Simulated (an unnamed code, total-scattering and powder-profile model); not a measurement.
# The PDF of Mg2ZnS3

Space group P-3m1 (no. 164), a = 3.6299 Å, c = 8.8720 Å.

```
site  atom    x    y       z
  1a    Zn    0    0       0
  1b     S    0    0     1/2
  2d     S  2/3  1/3  0.8409
  2d    Mg  2/3  1/3  0.3308
```

The structure is made up (other elements in a known structure type) and was relaxed with DFT (PBEsol) in that symmetry; it need not be stable.

G(r) = 4πr[ρ(r) − ρ₀] is calculated in real space: each pair gives a Gaussian of variance (Ui + Uj)(1 − δ₂/r² + Qbroad²r²) and weight bi bj/⟨b⟩², damped by exp(−(Qdamp r)²/2) and cut at Qmax. Settings: X-ray weights (bi = Z), Uiso Zn 0.0043, S 0.0059, Mg 0.0054 Å², Qmax 30 Å⁻¹, Qdamp 0.03 Å⁻¹, Qbroad 0.01 Å⁻¹, δ₂ 0 Å², r up to 10.0 Å.

Predict G(r) up to 10 Å.

| maximum (Å) | G (Å⁻²) | heaviest pairs near it |
| --- | --- | --- |
| 2.55 | 6.8 | Zn–S 2.527 Å, 6 per Zn on average; S–Mg 2.578 to 2.591 Å, 4 per S on average |
| 3.63 | 10.0 | Zn–Zn 3.630 Å, 6 per Zn on average; S–S 3.516 to 3.679 Å, 12 per S on average; Zn–Mg 3.606 Å, 6 per Zn on average |

Weights bi bj/⟨b⟩² an atom pair: Zn–Zn 3.11, Zn–S 1.66, Zn–Mg 1.25, S–S 0.89, S–Mg 0.66, Mg–Mg 0.50.

Maxima of clear prominence from the shortest distance on, r in Å (G in Å⁻²): 2.55 (6.8), 3.63 (10.0), 4.44 (3.3), 5.12 (0.2), 5.73 (10.9), 6.28 (9.0), 7.25 (0.9), 7.70 (8.3), 8.11 (3.9), 8.51 (3.9), 9.26 (2.7), 9.60 (12.2).

Measured cost: 5.6 s on 4 threads of Arm Neoverse V2, shared host (unnamed code, cell relaxation, PBEsol, Mg2ZnS3, 6 atoms, k-mesh 8×8×3, cutoff 420 eV).

[Logs are printed without paths, hosts, clocks, repeated set-up lines and the standing remarks that a program may print on its own settings, such as how far it seeks lower states.]

[A formula made up here can match a known compound.]
